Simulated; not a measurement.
**armchair GaN nanoribbon (N = 3, H edges): bands by functional and under strain**

What gap, if any, does the armchair GaN nanoribbon (N = 3, H edges) have, and how does it change with the functional and under strain?

Method: DFT PBE, plane waves, PAW; relaxation of a wire's period, in the first sound run; inputs show where later runs differ.

### 1. Starting point

The cell holds 10 atoms: 3 Ga, 3 N and 4 H. Its edges and angles: a = 12.854 Å, b = 7.000 Å, c = 5.550 Å, α = 90.0°, β = 90.0°, γ = 90.0°. Vacuum lies along a and b. The structure's axis is c.

### 2. Relaxing the period

Band widths follow the bond lengths, so the wire is relaxed first. The atoms and the third cell vector are free; the box across stays fixed as vacuum. A Fermi-Dirac smearing is set since the result may be a metal. The pressure printed is a third of the stress's trace over the whole box, vacuum included; only the stress along the axis is relaxed.

input.yaml reads:

```yaml
crystal:
  lattice:
    - [12.854, 0.0, 0.0]
    - [0.0, 7.0, 0.0]
    - [0.0, 0.0, 5.55]
  atoms:
    - { symbol: Ga, position: [0.375371003, 0.5, 0.0] }
    - { symbol: Ga, position: [0.624654805, 0.5, 0.0] }
    - { symbol: "N", position: [0.375371003, 0.5, 0.333333333] }
    - { symbol: "N", position: [0.624654805, 0.5, 0.333333333] }
    - { symbol: H, position: [0.306649522, 0.5, 0.425225225] }
    - { symbol: H, position: [0.693376285, 0.5, 0.425225225] }
    - { symbol: Ga, position: [0.500012904, 0.5, 0.5] }
    - { symbol: "N", position: [0.500012904, 0.5, 0.833333333] }
    - { symbol: H, position: [0.272288782, 0.5, 0.862162162] }
    - { symbol: H, position: [0.727737026, 0.5, 0.862162162] }
kpoints:
  mp_grid: { grid: [1, 1, 15] }
scf:
  occupations: { method: fermi_dirac, width: 0.05 }
hamiltonian:
  xc: pbe
relax:
  cell: { fix: [a, b, alpha, beta, gamma] }
  max_steps: 60
```

The run is started by

```
$ dft run input.yaml --threads 4 --pin off --max-ram 16384MiB --backend cpu --events-out ev --progress --plain --runs-dir out
```

Numbers of over 12 decimals in the logs are rounded to 6 here.

Log:

```text
Engine: dft, x86_64-unknown-linux-gnu
Pseudopotentials: kind: paw
Pseudopotential: Ga, paw, valence charge 13, recommended cutoff 420 eV (normal), Ga.paw
Pseudopotential: N, paw, valence charge 5, recommended cutoff 420 eV (normal), N.paw
Pseudopotential: H, paw, valence charge 1, recommended cutoff 420 eV (normal), H.paw
Functional definition: PBE
  parameter kappa = 0.804
  parameter beta = 0.066725
  exchange = pbe_x(kappa = kappa, mu = beta*pi^2/3)
  correlation = pbe_c(beta = beta)
Crystal: 10 atoms, lattice volume = 499.378 Å³
Basis set: ecut = 420 eV, 9743 PW (Γ), exchange–correlation on 180×96×80 points (8 copies of the dense FFT grid, shifted against one another)
Bands: 39, of which v1, the nominal top of the filled ones, is band 29 counted from 1 (28 counted from 0)
Symmetry: 4 space group operations
Space group: Pmm2 (ITA 25), of the structure as read, at distance tolerance 7.9e-5 Å
k-points: 8 of 15 (time reversal used)
Non-local potential: Ga, projectors of the file, l = 0: 2, l = 1: 2, l = 2: 3, l = 3: 1
Non-local potential: N, projectors of the file, l = 0: 2, l = 1: 2, l = 2: 1
Non-local potential: H, projectors of the file, l = 0: 2, l = 1: 1
PAW form: soft (Blöchl's): semilocal exchange-correlation on the pseudo side does not see the compensation charge
PAW one-centre angular grid: Ga, 590 points (default); XC on 64 Gauss nodes
PAW one-centre angular grid: N, 110 points (default); XC on 64 Gauss nodes
PAW one-centre angular grid: H, 110 points (default); XC on 64 Gauss nodes
Initial density: superposition of atomic densities (neutral atoms: chi_scale 0, normalization atom), corrected by the library's trained network
Initial wavefunctions: pseudopotential atomic-orbital guess
Functional: x = pbe(κ = 0.804, μ = 0.219515), c = pbe(β = 0.066725)
SCF iter   1: F=—  HF=-12564.855835 eV  |F-HF|=—  |Δ(HF+E_count)|=         —  Δρ=1.85e-3  dr2=1.35e-2  ethr=1.77e-3  ⟨swp⟩=8.2  Hψ=1604  notcnv=0  defer=4
preconditioner: auto → Resta (q_TF=auto, 1.906 Å⁻¹)  ε∞=1.7  [insulator: Δε(μ)=3.562 eV  Ē_g=14.808 eV  σ=0.050 eV  W_gap=1.00  n_scr=60 (ndim 8)  ℏωp=12.7 eV  f_vac=0.691  D(μ)=0.00/eV (n_scr^D=0)  ε∞_Penn≈1.7  vacuum switching on, ρ_ref=1.6e-2 e/Å³]
SCF iter   2: F=—  HF=-12564.863728 eV  |F-HF|=—  |Δ(HF+E_count)|=   7.89e-3  Δρ=9.41e-4  dr2=4.41e-3  ethr=2.32e-5  ⟨swp⟩=2.1  Hψ=579  notcnv=0  defer=20
SCF iter   3: F=—  HF=-12564.865736 eV  |F-HF|=—  |Δ(HF+E_count)|=   2.01e-3  Δρ=5.14e-4  dr2=1.11e-3  ethr=7.60e-6  ⟨swp⟩=2.0  Hψ=523  notcnv=0  defer=20
SCF iter   4: F=—  HF=-12564.866504 eV  |F-HF|=—  |Δ(HF+E_count)|=   7.69e-4  Δρ=2.00e-4  dr2=1.98e-4  ethr=1.92e-6  ⟨swp⟩=2.0  Hψ=456  notcnv=0  defer=20
SCF iter   5: F=—  HF=-12564.866612 eV  |F-HF|=—  |Δ(HF+E_count)|=   1.07e-4  Δρ=4.58e-5  dr2=1.17e-5  ethr=3.42e-7  ⟨swp⟩=2.0  Hψ=484  notcnv=0  defer=20
SCF iter   6: F=—  HF=-12564.866541 eV  |F-HF|=—  |Δ(HF+E_count)|=   7.10e-5  Δρ=1.78e-5  dr2=1.38e-6  ethr=2.02e-8  ⟨swp⟩=2.9  Hψ=565  notcnv=0  defer=20
SCF iter   7: F=—  HF=-12564.866541 eV  |F-HF|=—  |Δ(HF+E_count)|=   8.67e-7  Δρ=6.63e-6  dr2=1.87e-7  ethr=2.38e-9  ⟨swp⟩=2.0  Hψ=522  notcnv=0  defer=20
SCF iter   8: F=-12564.866542 eV  HF=-12564.866542 eV  |F-HF|=3.88e-8  |Δ(HF+E_count)|=   1.32e-7  Δρ=1.98e-6  dr2=1.88e-8  ethr=1.72e-10  ⟨swp⟩=4.8  Hψ=1054  notcnv=0
SCF 1 converged in 8 iterations: F = -12564.866542 eV  dr2 = 1.88e-8
  greatest PAW one-centre occupation: 0.996 electrons in one spin orbital (limit 2), on the Ga atom at site 6 (counted from 0), in its partial waves of l = 2
relax step   1: F+E_penalty+E_count = -12564.86654166 eV  Δ(F+E_penalty+E_count) = +0.000e0 eV  max|allowed force component| = 6.385e-1 eV/Å  Δτ_max = 0.0000 Å  P = -0.002 GPa  Ω = 499.378 Å³  fix = [a, b, alpha, beta, gamma]  reactions: a -0.075, b +0.126 GPa  (8 SCF iters, dr2 threshold 1.00e-7 eV, accepted)
Crystal: 10 atoms, lattice volume = 500.686 Å³
Basis set: ecut = 420 eV, 9775 PW (Γ), exchange–correlation on 180×96×80 points (8 copies of the dense FFT grid, shifted against one another)
Initial density: handed on by an earlier stage of this run
Initial wavefunctions: those handed on with the density
iter 1 solved again at ethr=1.25e-4 eV; its pass at ethr=3.10e-3 eV (dr2=7.25e-2 eV) is discarded
SCF iter   1: F=—  HF=-12564.982158 eV  |F-HF|=—  |Δ(HF+E_count)|=         —  Δρ=4.16e-3  dr2=7.81e-2  ethr=1.25e-4  ⟨swp⟩=2.1  Hψ=1550  notcnv=0
preconditioner: auto → Resta (q_TF=auto, 1.905 Å⁻¹)  ε∞=1.7  [insulator: Δε(μ)=3.646 eV  Ē_g=14.808 eV  σ=0.050 eV  W_gap=1.00  n_scr=60 (ndim 8)  ℏωp=12.6 eV  f_vac=0.692  D(μ)=0.00/eV (n_scr^D=0)  ε∞_Penn≈1.7  vacuum switching on, ρ_ref=1.6e-2 e/Å³]
SCF iter   2: F=—  HF=-12564.961630 eV  |F-HF|=—  |Δ(HF+E_count)|=   2.05e-2  Δρ=1.94e-3  dr2=9.91e-3  ethr=1.25e-4  ⟨swp⟩=2.8  Hψ=498  notcnv=0
SCF iter   3: F=—  HF=-12564.960716 eV  |F-HF|=—  |Δ(HF+E_count)|=   9.15e-4  Δρ=9.48e-4  dr2=3.34e-3  ethr=1.71e-5  ⟨swp⟩=2.0  Hψ=544  notcnv=0
SCF iter   4: F=—  HF=-12564.960244 eV  |F-HF|=—  |Δ(HF+E_count)|=   4.72e-4  Δρ=3.34e-4  dr2=2.80e-4  ethr=5.75e-6  ⟨swp⟩=2.0  Hψ=434  notcnv=0
SCF iter   5: F=—  HF=-12564.960241 eV  |F-HF|=—  |Δ(HF+E_count)|=   2.52e-6  Δρ=1.34e-4  dr2=8.46e-5  ethr=4.83e-7  ⟨swp⟩=2.0  Hψ=540  notcnv=0
SCF iter   6: F=—  HF=-12564.960232 eV  |F-HF|=—  |Δ(HF+E_count)|=   9.12e-6  Δρ=2.51e-5  dr2=2.25e-6  ethr=1.46e-7  ⟨swp⟩=2.0  Hψ=433  notcnv=0
SCF iter   7: F=-12564.960233 eV  HF=-12564.960234 eV  |F-HF|=1.14e-7  |Δ(HF+E_count)|=   1.39e-6  Δρ=8.38e-6  dr2=2.55e-7  ethr=1.72e-9  ⟨swp⟩=5.0  Hψ=1101  notcnv=0
SCF 2 converged in 7 iterations: F = -12564.960233 eV  dr2 = 2.55e-7
relax step   2: F+E_penalty+E_count = -12564.96023346 eV  Δ(F+E_penalty+E_count) = -9.369e-2 eV  max|allowed force component| = 2.465e-1 eV/Å  Δτ_max = 0.0474 Å  P = -0.016 GPa  Ω = 500.686 Å³  energy of the carried Pulay correction = -6.694e-4 eV  fix = [a, b, alpha, beta, gamma]  reactions: a -0.058, b +0.125 GPa  (7 SCF iters, dr2 threshold 1.00e-6 eV, accepted)
Crystal: 10 atoms, lattice volume = 502.442 Å³
Basis set: ecut = 420 eV, 9835 PW (Γ), exchange–correlation on 180×96×80 points (8 copies of the dense FFT grid, shifted against one another)
iter 1 solved again at ethr=2.48e-5 eV; its pass at ethr=3.10e-3 eV (dr2=1.44e-2 eV) is discarded
SCF iter   1: F=—  HF=-12564.971389 eV  |F-HF|=—  |Δ(HF+E_count)|=         —  Δρ=1.76e-3  dr2=1.20e-2  ethr=2.48e-5  ⟨swp⟩=2.2  Hψ=1526  notcnv=0
preconditioner: auto → Resta (q_TF=auto, 1.904 Å⁻¹)  ε∞=1.7  [insulator: Δε(μ)=3.631 eV  Ē_g=14.794 eV  σ=0.050 eV  W_gap=1.00  n_scr=60 (ndim 8)  ℏωp=12.6 eV  f_vac=0.691  D(μ)=0.00/eV (n_scr^D=0)  ε∞_Penn≈1.7  vacuum switching on, ρ_ref=1.6e-2 e/Å³]
SCF iter   2: F=—  HF=-12564.968395 eV  |F-HF|=—  |Δ(HF+E_count)|=   2.99e-3  Δρ=7.41e-4  dr2=1.31e-3  ethr=2.07e-5  ⟨swp⟩=2.0  Hψ=400  notcnv=0
SCF iter   3: F=—  HF=-12564.968396 eV  |F-HF|=—  |Δ(HF+E_count)|=   1.26e-6  Δρ=3.86e-4  dr2=6.75e-4  ethr=2.27e-6  ⟨swp⟩=2.0  Hψ=544  notcnv=0
SCF iter   4: F=—  HF=-12564.968279 eV  |F-HF|=—  |Δ(HF+E_count)|=   1.17e-4  Δρ=1.35e-4  dr2=4.94e-5  ethr=1.16e-6  ⟨swp⟩=2.0  Hψ=400  notcnv=0
SCF iter   5: F=—  HF=-12564.968288 eV  |F-HF|=—  |Δ(HF+E_count)|=   8.73e-6  Δρ=4.28e-5  dr2=8.91e-6  ethr=8.52e-8  ⟨swp⟩=2.0  Hψ=492  notcnv=0
SCF iter   6: F=-12564.968288 eV  HF=-12564.968287 eV  |F-HF|=9.17e-8  |Δ(HF+E_count)|=   4.89e-7  Δρ=1.09e-5  dr2=4.31e-7  ethr=1.72e-9  ⟨swp⟩=3.1  Hψ=1191  notcnv=0
SCF 3 converged in 6 iterations: F = -12564.968288 eV  dr2 = 4.31e-7
relax step   3: F+E_penalty+E_count = -12564.96828757 eV  Δ(F+E_penalty+E_count) = -8.054e-3 eV  max|allowed force component| = 1.047e-1 eV/Å  Δτ_max = 0.0226 Å  P = +0.034 GPa  Ω = 502.442 Å³  energy of the carried Pulay correction = -1.566e-3 eV  fix = [a, b, alpha, beta, gamma]  reactions: a +0.033, b +0.123 GPa  (6 SCF iters, dr2 threshold 1.00e-6 eV, accepted)
[...]
relax step   4: F+E_penalty+E_count = -12564.96866452 eV  Δ(F+E_penalty+E_count) = -3.769e-4 eV  max|allowed force component| = 4.249e-2 eV/Å  Δτ_max = 0.0088 Å  P = +0.029 GPa  Ω = 502.891 Å³  energy of the carried Pulay correction = -1.795e-3 eV  fix = [a, b, alpha, beta, gamma]  reactions: a -0.030, b +0.122 GPa  (5 SCF iters, dr2 threshold 6.85e-7 eV, accepted)
[...]
relax step   5: F+E_penalty+E_count = -12564.96857683 eV  Δ(F+E_penalty+E_count) = +8.769e-5 eV  max|allowed force component| = 2.229e-2 eV/Å  Δτ_max = 0.0043 Å  P = +0.046 GPa  Ω = 503.425 Å³  energy of the carried Pulay correction = -2.066e-3 eV  fix = [a, b, alpha, beta, gamma]  reactions: a +0.013, b +0.122 GPa  (6 SCF iters, dr2 threshold 1.13e-7 eV, accepted)
[...]
relax step   6: F+E_penalty+E_count = -12564.96860897 eV  Δ(F+E_penalty+E_count) = -3.214e-5 eV  max|allowed force component| = 4.118e-3 eV/Å  Δτ_max = 0.0009 Å  P = +0.043 GPa  Ω = 503.392 Å³  energy of the carried Pulay correction = -2.049e-3 eV  fix = [a, b, alpha, beta, gamma]  reactions: a +0.008, b +0.122 GPa  (5 SCF iters, dr2 threshold 3.10e-8 eV, accepted)
Initial wavefunctions: pseudopotential atomic-orbital guess (no wavefunctions were taken with the density)
iter 1 solved again at ethr=2.63e-7 eV; its pass at ethr=3.10e-3 eV (dr2=1.52e-4 eV) is discarded
SCF iter   1: F=—  HF=-12564.965005 eV  |F-HF|=—  |Δ(HF+E_count)|=         —  Δρ=1.10e-4  dr2=1.81e-6  ethr=2.63e-7  ⟨swp⟩=3.1  Hψ=2492  notcnv=0
preconditioner: auto → Resta (q_TF=auto, 1.903 Å⁻¹)  ε∞=1.7  [insulator: Δε(μ)=3.640 eV  Ē_g=14.781 eV  σ=0.050 eV  W_gap=1.00  n_scr=60 (ndim 8)  ℏωp=12.6 eV  f_vac=0.691  D(μ)=0.00/eV (n_scr^D=0)  ε∞_Penn≈1.7  vacuum switching on, ρ_ref=1.6e-2 e/Å³]
SCF iter   2: F=—  HF=-12564.968839 eV  |F-HF|=—  |Δ(HF+E_count)|=   3.83e-3  Δρ=5.52e-5  dr2=5.50e-7  ethr=3.12e-9  ⟨swp⟩=2.0  Hψ=613  notcnv=0
SCF iter   3: F=—  HF=-12564.970394 eV  |F-HF|=—  |Δ(HF+E_count)|=   1.56e-3  Δρ=1.95e-5  dr2=1.64e-7  ethr=9.48e-10  ⟨swp⟩=3.0  Hψ=566  notcnv=0
SCF iter   4: F=—  HF=-12564.970722 eV  |F-HF|=—  |Δ(HF+E_count)|=   3.28e-4  Δρ=2.34e-6  dr2=2.20e-8  ethr=2.83e-10  ⟨swp⟩=3.1  Hψ=556  notcnv=0
SCF iter   5: F=—  HF=-12564.970728 eV  |F-HF|=—  |Δ(HF+E_count)|=   6.58e-6  Δρ=1.72e-6  dr2=1.79e-8  ethr=3.80e-11  ⟨swp⟩=2.6  Hψ=549  notcnv=0
SCF iter   6: F=—  HF=-12564.970729 eV  |F-HF|=—  |Δ(HF+E_count)|=   7.07e-7  Δρ=4.06e-7  dr2=8.95e-10  ethr=3.09e-11  ⟨swp⟩=2.0  Hψ=400  notcnv=0
SCF iter   7: F=-12564.970729 eV  HF=-12564.970729 eV  |F-HF|=5.80e-9  |Δ(HF+E_count)|=   1.12e-7  Δρ=1.14e-7  dr2=5.84e-11  ethr=1.00e-12  ⟨swp⟩=4.0  Hψ=1239  notcnv=0
SCF 7 converged in 7 iterations: F = -12564.970729 eV  dr2 = 5.84e-11
relax step   7: F+E_penalty+E_count = -12564.97072928 eV  Δ(F+E_penalty+E_count) = -2.120e-3 eV  max|allowed force component| = 3.496e-3 eV/Å  Δτ_max = 0.0000 Å  P = +0.048 GPa  Ω = 503.392 Å³  fix = [a, b, alpha, beta, gamma]  reactions: a +0.006, b +0.132 GPa  stress off target by 5.67e-3 GPa on what of the cell is left free  SCF on the basis re-selected at this cell (its energy is not comparable with the rows above)  (7 SCF iters)
basis re-selected at this cell: Δ(F+E_penalty+E_count) = -2.120e-3 eV, ΔP = +0.005 GPa vs the last step (what re-selecting the basis moved, of the pressure what is left beyond the Pulay correction that the steps carried, after the strain that the cell walked since its last selection, with what the two solves' SCF thresholds leave and, on support functions, any second-order correction that the steps lacked; it is no m [...]
SCF converged after 7 iterations
Free energy (F): -12564.970729 eV
Harris-Foulkes:  -12564.970729 eV  (|F-HF|=5.80e-9)
Internal energy: -12564.970729 eV  (E = F + TS)
E sigma→0 (E₀):  -12564.970729 eV
Fermi energy:    -1.508515 eV
--- Per-component energies (eV) ---
  E_band       = -733.663144
  E_kinetic    = 789.076883
  E_local      = -17993.156060  (includes V_loc(G=0)·N_el)
  E_nonlocal   = 1421.767243
  E_hartree    = 8395.229068
  E_xc         = -418.350396
  E_vxc        = -442.417915  (∫ρ·V_xc dr)
  E_paw        = -6354.387186  (= ΣΔE_a)
  E_vpaw       = -1299.385812  (= ΣTr[D̂ρ^β])
  E_aug_tail   = -0.005173  (compensation charges beyond the density's cutoff)
  E_ewald      = 1594.854893
  E_smearing   = -0.000000  (= −TS)
  E_closure    = -0.000000  (closes the sum)
  Σ components = -12564.970729   (vs F -12564.970729, Δ=0.00e0)
--- Forces (eV/Å), atoms counted from 1 ---
  atom   1  Ga    -0.00019701     0.00000000     0.00147773
  atom   2  Ga     0.00019701    -0.00000000     0.00147773
  atom   3  N     -0.00241556     0.00000000    -0.00349579
  atom   4  N      0.00241556    -0.00000000    -0.00349579
  atom   5  H      0.00013430     0.00000000     0.00035279
  atom   6  H     -0.00013430    -0.00000000     0.00035279
  atom   7  Ga    -0.00000000    -0.00000000     0.00305610
  atom   8  N     -0.00000000    -0.00000000     0.00072591
  atom   9  H      0.00002958     0.00000000    -0.00022596
  atom  10  H     -0.00002958    -0.00000000    -0.00022596
  max |Σ_I F_I| component: 4.45e-7 eV/Å
--- Stress (GPa, compression-positive) ---
        0.005556      -0.000000      -0.000000
       -0.000000       0.131929       0.000000
       -0.000000       0.000000       0.005670
  P = ⅓ Tr σ = 0.0477 GPa (0.477 kbar)
--- Relaxed structure (6 steps of the walk, 6 accepted, 1 SCFs on fresh bases) ---
  F+E_penalty+E_count = -12564.97072928 eV   max|allowed force component| = 3.496e-3 eV/Å   (the final SCF, on the basis selected at the relaxed cell)
  cell:  # Å, volume = 503.3922 Å³
    - [12.854, 0.0, 0.0]
    - [0.0, 7.0, 0.0]
    - [0.0, 0.0, 5.594614]
  atoms:
    - { symbol: Ga, position: [0.373813, 0.500000, 0.00112218] }
    - { symbol: Ga, position: [0.626213, 0.500000, 0.00112218] }
    - { symbol: N, position: [0.380441, 0.500000, 0.328503] }
    - { symbol: N, position: [0.619585, 0.500000, 0.328503] }
    - { symbol: H, position: [0.311505, 0.500000, 0.418122] }
    - { symbol: H, position: [0.688521, 0.500000, 0.418122] }
    - { symbol: Ga, position: [0.5000129039, 0.500000, 0.509732] }
    - { symbol: N, position: [0.5000129039, 0.500000, 0.840669] }
    - { symbol: H, position: [0.268342, 0.500000, 0.864439] }
    - { symbol: H, position: [0.731684, 0.500000, 0.864439] }
```

Elapsed: 18 s, on 4 threads of Intel Xeon Platinum 8488C (Sapphire Rapids), shared host; peak memory 0.89 GiB; 62 s of CPU time.

The steps of the relaxation:

| step | energy less that of the first step (eV) | largest force component (eV/Å) | pressure (GPa) | volume (Å³) |
| --- | --- | --- | --- | --- |
| 1 | 0.0000 | 0.6385 | 0.00 | 499.38 |
| 2 | -0.0937 | 0.2465 | -0.02 | 500.69 |
| 3 | -0.1017 | 0.1047 | 0.03 | 502.44 |
| 4 | -0.1021 | 0.0425 | 0.03 | 502.89 |
| 5 | -0.1020 | 0.0223 | 0.05 | 503.43 |
| 6 | -0.1021 | 0.0041 | 0.04 | 503.39 |
| 7* | -0.1042 | 0.0035 | 0.05 | 503.39 |

Relaxation steps marked * repeat the geometry before them on a plane-wave basis chosen anew for their cell, so energy and pressure can jump there.

The run keeps the 4 symmetry operations that it works with, so distortions that break them were not tested.

| cell as run | before | after | change |
| --- | --- | --- | --- |
| c (Å) | 5.550 | 5.595 | +0.8 % |

The atoms that moved most (Å, along periodic axes as changes of fractional coordinates times the final cell, across vacuum about the mean position):

| atom | dx | dy | dz | length |
| --- | --- | --- | --- | --- |
| H5 | 0.062 | 0.000 | -0.040 | 0.074 |
| H6 | -0.062 | 0.000 | -0.040 | 0.074 |
| N4 | -0.065 | 0.000 | -0.027 | 0.071 |
| N3 | 0.065 | 0.000 | -0.027 | 0.071 |
| Ga7 | 0.000 | 0.000 | 0.054 | 0.054 |
| H9 | -0.051 | 0.000 | 0.013 | 0.052 |
| H10 | 0.051 | 0.000 | 0.013 | 0.052 |
| N8 | 0.000 | 0.000 | 0.041 | 0.041 |

Numbers from this step:

- cell length along the wire: 5.595 Å

The cell's length comes to 5.595 Å with spin left out.

(Continued in part 2 of 4.)

[Logs are printed without paths, hosts, clocks, repeated set-up lines and the standing remarks that a program may print on its own settings, such as how far it seeks lower states.]

[Hosts, paths, dates, database ids (printed as entryN), source tags and the programs' standing remarks are cut or masked in the printed files.]
